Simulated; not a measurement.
# Quasiparticle gap of P (honeycomb bilayer), part 2 of 2

Aim: the quasiparticle gap of P (honeycomb bilayer), starting from PBE.

PBE, then G0W0 on it, plane waves, PAW. Known limits of the many-body steps: not at the basis limit; coarse mesh for a sheet.

So far. Step 3 (The PBE band structure): The gap is indirect, with the least direct gap 0.52 eV higher.

### Step 4. G0W0 on the 6×6×1 mesh

G0W0 replaces the xc potential by the self-energy, built once from these orbitals. Only a window of levels is corrected, while the sums run over the empty bands that the input names. This step takes PAW set soft_1 files.

This step: G0W0 on PBE, plane waves, PAW; PAW set soft_1.

The input, input.yaml:

```yaml
crystal:
  lattice:
    - [3.2570351204, 0.0, 0.0]
    - [-1.6285175602, 2.8206751553, 0.0]
    - [0.0, 0.0, 34.9]
  atoms:
    - { symbol: P, position: [0.3333333333, 0.6666666667, 0.4520772583] }
    - { symbol: P, position: [0.6666666667, 0.3333333333, 0.4164669855] }
    - { symbol: P, position: [0.6666666667, 0.3333333333, 0.5835330145] }
    - { symbol: P, position: [0.0, 0.0, 0.5479227417] }
  periodic: [true, true, false]
kpoints:
  mp_grid: { grid: [6, 6, 1] }
hamiltonian:
  xc: pbe
  pseudopotentials: { kind: paw, paw: { folder: soft_1 } }
scf:
  occupations: { method: fixed }
  convergence: { dr2_threshold: 1.0e-10 }
gw:
  n_empty_bands: 520
  ecut_chi: 80.0
  qp_bands: [v2, c2]
  qp_kpoints: band_edges
  screening: { model: contour_deformation }
```

Command:

```bash
$ dft run input.yaml --threads 3 --pin off --max-ram 92160MiB --backend cuda --events-out ev --progress --plain --runs-dir out --devices 1 --max-vram 13GiB
```

Numbers of over 12 decimals in the logs are rounded to 6 here.

The log of the run:

```text
GPUs: using 1 of 1 available (devices: 1).
[...]
GPU FFT provider: cuFFT
GPU libraries: cuBLAS 13.8.2, cuFFT 12.4.0, cuSOLVER 12.3.4
Crystal: 4 atoms, lattice volume = 320.628 Å³
Basis set: ecut = 420 eV, 6381 PW (Γ)
Bands: 14, of which v1, the nominal top of the filled ones, is band 10 counted from 1 (9 counted from 0)
Symmetry: 12 space group operations
[...]
k-points: 7 of 36
[...]
GPU buffer pool allocated for 138240 grid points (all kernels)
[...]
SCF iter   1: F=—  HF=-3022.734669 eV  |F-HF|=—  |Δ(HF+E_count)|=         —  Δρ=1.91e-2  dr2=8.78e-1  ethr=3.10e-3  ⟨swp⟩=7.7  Hψ=771  notcnv=0  defer=10
[...]
SCF iter  12: F=-3022.528882 eV  HF=-3022.528882 eV  |F-HF|=5.73e-11  |Δ(HF+E_count)|=  2.73e-12  Δρ=1.13e-7  dr2=9.72e-11  ethr=1.00e-12  ⟨swp⟩=13.3  Hψ=866  notcnv=0
SCF 1 converged in 12 iterations: F = -3022.528882 eV  dr2 = 9.72e-11
[...]
NSCF: frozen V_eff on 7 k-points
the band table was solved once the SCF had ended and its energy, with any forces and stress, was formed, with the checks that follow a solve (939 applications of the Hamiltonian). They found nothing against the state; the energy, forces and stress were not computed again (output.eigenvalues in the input reference)
[...]
G₀W₀ screening: q 1/7
[... further progress lines ...]
SCF converged after 12 iterations
Free energy (F): -3022.528882 eV
[...]
Internal energy: -3022.528882 eV  (E = F + TS)
E sigma→0 (E₀):  -3022.528882 eV
Fermi energy:    -5.646482 eV
[...]
--- Band table (eV; the first three rows and the last of 7) ---
  k-point 0: bands = [... 6 lower, -6.2426, -6.2389, -6.2389, -5.7799, -2.2558, -2.2558, -2.2482, -2.1654]
  k-point 1: bands = [... 6 lower, -7.0636, -7.0291, -6.9921, -5.6465, -3.2162, -3.1646, -1.3053, -1.1679]
  k-point 2: bands = [... 6 lower, -8.0828, -8.0400, -6.7847, -6.1886, -4.4142, -3.9724, -2.4184, -1.6336]
  k-point 6: bands = [... 6 lower, -8.0246, -7.9959, -7.9959, -7.8347, -4.0508, -4.0508, -1.3349, -0.6537]
--- G₀W₀: contour deformation, 7 samples at zero and on the imaginary axis and 2 off it, 36 q-points, 520 empty bands' worth ---
  eigenvalues of the whole cell's RPA ε∞ on this k-mesh (on a slab, of 1 + 4πα/V) = 1.2108, 4.2484, 4.2484; static W/v taken at q = 0 is 0.419112
  bands read: the sum over 530 bands ends inside a degenerate multiplet in 2 slots, whose members it reads at an even weight; the widest, k=0: bands 530 to 531 (counted from 1) at 1/2 each
  gw.qp_kpoints: band_edges: 6 of 7 stored k-points solved, in 1 pass; an edge of the gap read off the rows below is read off those points alone
    valence top: of the k-points left out ik 5 came nearest to being solved in a further pass, in band 10 (counted from 1, as in the quasiparticle table): it holds the edge there only if its correction is more favourable than any solved in that band by at least 1.096 eV; those differ by 0.088 eV
    conduction bottom: of the k-points left out ik 5 came nearest to being solved in a further pass, in band 11 (counted from 1, as in the quasiparticle table): it holds the edge there only if its correction is more favourable than any solved in that band by at least 0.868 eV; those differ by 0.213 eV
    ik  band        ε_KS         Σx   Σc(E_QP)       V_xc       Z   E_QP_lin       E_QP  E_QP is
     0     9     -6.2389   -16.7507     1.2296   -15.1373  0.7440    -6.6255    -6.6228  root
     0    10     -5.7799   -14.5013     1.4279   -12.4878  0.7317    -6.3738    -6.3653  root
     0    11     -2.2558    -8.7902    -4.4155   -13.8381  0.7246    -1.6145    -1.6235  root
     0    12     -2.2558    -8.7902    -4.4155   -13.8381  0.7246    -1.6145    -1.6235  root
     1     9     -6.9921   -14.2907     1.9419   -11.7080  0.7091    -7.6510    -7.6329  root
     1    10     -5.6465   -14.8854     1.3500   -12.9782  0.7327    -6.2105    -6.2036  root
     1    11     -3.2162    -8.5887    -4.0473   -13.1983  0.7412    -2.6462    -2.6539  root
     1    12     -3.1646    -8.8621    -4.0739   -13.5072  0.7389    -2.5854    -2.5934  root
     2     9     -6.7847   -15.3871     1.7722   -13.0465  0.7122    -7.3618    -7.3530  root
     2    10     -6.1886   -15.5886     1.3880   -13.7033  0.7261    -6.6921    -6.6858  root
     2    11     -4.4142    -8.1917    -3.6103   -12.2522  0.7549    -3.9602    -3.9639  root
     2    12     -3.9724    -8.3019    -3.6833   -12.4447  0.7504    -3.5083    -3.5128  root
     3     9     -7.8961   -15.2951     2.1142   -12.6252  0.6949    -8.4599    -8.4518  root
     3    10     -7.2549   -15.3541     1.6838   -13.1630  0.7108    -7.7677    -7.7621  root
     3    11     -4.2535    -8.0308    -3.8094   -12.3232  0.7556    -3.7659    -3.7705  root
     3    12     -4.0578    -7.8414    -3.9018   -12.2374  0.7545    -3.5584    -3.5636  root
     4     9     -6.6263   -14.9163     1.7451   -12.5724  0.7152    -7.2365    -7.2251  root
     4    10     -5.7560   -15.6179     1.3674   -13.7307  0.7303    -6.2817    -6.2759  root
     4    11     -2.8440    -8.3534    -3.8731   -12.6954  0.7396    -2.3717    -2.3752  root
     4    12     -2.3449    -8.1712    -4.0503   -12.7136  0.7318    -1.8480    -1.8529  root
     6     9     -7.9959   -16.1318     2.2623   -13.3413  0.6981    -8.5308    -8.5241  root
     6    10     -7.8347   -16.2962     2.2233   -13.5418  0.6947    -8.3726    -8.3657  root
     6    11     -4.0508    -7.3331    -3.5753   -11.3273  0.7488    -3.6285    -3.6319  root
     6    12     -4.0508    -7.3331    -3.5753   -11.3273  0.7488    -3.6285    -3.6319  root
```

Elapsed: 22 s, on 1 × NVIDIA H100 80GB HBM3 (shared by 6 runs) with 3 threads of AMD EPYC 7R13 (Zen 3), shared host; peak memory 1.8 GiB; 27 s of CPU time.

This step gave:

```
bands summed                                 : 530
plane waves in the screening matrix          : 549
q-points in the mesh                         : 36
G0W0 gap on the mesh                         : 2.240 eV
k of the valence top                         : 0, 0.1667, 0
k of the conduction bottom                   : 0, 0.3333, 0
starting gap on the mesh                     : 1.232 eV
Z at the valence top                         : 0.7327
Z at the conduction bottom                   : 0.7549
least direct G0W0 gap on the computed points : 2.722 eV
```

The gap on the mesh goes from 1.23 eV to 2.24 eV, a correction of +1.01 eV. Between the two edge states, bare exchange in place of the xc potential would open the gap by 5.97 eV, and correlation takes back 4.96 eV. The start differs from the 1.18 eV found before because this mesh misses an edge.

Limits: finite bands, cutoff and mesh; coarse mesh for a sheet. v1 is the top filled band, c1 the lowest empty one. Levels before and after the correction, in eV, zero at the valence-band top of each column:

```csv
,conduction bottom,valence top
Kohn-Sham,1.23,0.00
G0W0,2.24,0.00
```

```
                    level  occupation  energy (eV)
Kohn-Sham  (0 0.167 0) v2           2       -1.346
Kohn-Sham  (0 0.167 0) v1           2        0.000
Kohn-Sham  (0 0.167 0) c1           0        2.430
Kohn-Sham  (0 0.167 0) c2           0        2.482
Kohn-Sham  (0 0.333 0) v2           2       -1.138
Kohn-Sham  (0 0.333 0) v1           2       -0.542
Kohn-Sham  (0 0.333 0) c1           0        1.232
Kohn-Sham  (0 0.333 0) c2           0        1.674
     G0W0  (0 0.167 0) v2           2       -1.429
     G0W0  (0 0.167 0) v1           2        0.000
     G0W0  (0 0.167 0) c1           0        3.550
     G0W0  (0 0.167 0) c2           0        3.610
     G0W0  (0 0.333 0) v2           2       -1.149
     G0W0  (0 0.333 0) v1           2       -0.482
     G0W0  (0 0.333 0) c1           0        2.240
     G0W0  (0 0.333 0) c2           0        2.691
```

How the two edges are built up, in eV (the quasiparticle level is the starting level plus Σx plus Σc less Vxc):

```
 run               edge  start      Σx     Σc     Vxc     Z     QP
G0W0        valence top  -5.65  -14.89   1.35  -12.98  0.73  -6.20
G0W0  conduction bottom  -4.41   -8.19  -3.61  -12.25  0.75  -3.96
```

The mesh misses an edge: the PBE gap is 1.23 eV on it and 1.18 eV over path and its own mesh together. Taking the shift of +1.01 eV as rigid gives 2.19 eV for the zone.

### Step 5. Results

- PBE gap: 1.18 eV, indirect
- G0W0 gap on the mesh: 2.24 eV, from k = (0.000, 0.167, 0.000) to k = (0.000, 0.333, 0.000)
- G0W0 gap over the zone (rigid shift): 2.19 eV
- GW settings: 6×6×1 mesh, 520 empty bands, screening to 80 eV, PAW set soft_1 files
- known limits: not at the basis limit; coarse mesh for a sheet

In words: G0W0 changes the gap by +1.01 eV, from 1.23 eV to 2.24 eV on the mesh: the valence edge shifts by −0.56 eV and the conduction edge by +0.45 eV on the run's own scale; in a sheet such absolute shifts are far from their band limit. Z is 0.73 and 0.75 at the edges, as usual for well-defined quasiparticles. The GW step took 22 s, about 4.1 times the 5.4 s of the PBE step. The run is at finite bands, cutoff and mesh; with a second rung (222 bands and 44 eV gave 2.16 eV, 530 bands and 80 eV 2.24 eV), a line in one over the bands estimates the limit at 2.30 eV on this mesh. The mesh in the plane is coarse for a sheet; gap and any exciton binding can still move on denser ones.

[Paths, hosts, dates, memory and timing lines, banners, echoed tables and standing remarks are left out of the program output.]

[Logs are printed without paths, hosts, clocks, repeated set-up lines and the standing remarks that a program may print on its own settings, such as how far it seeks lower states.]

[Runs of the session that timed out or met a known fault of the program may be left out.]

[Cells called generated may have been cut or substituted from an entry of the Crystallography Open Database or the Materials Project.]

[Hosts, paths, dates, database ids (printed as entryN), source tags and the programs' standing remarks are cut or masked in the printed files.]
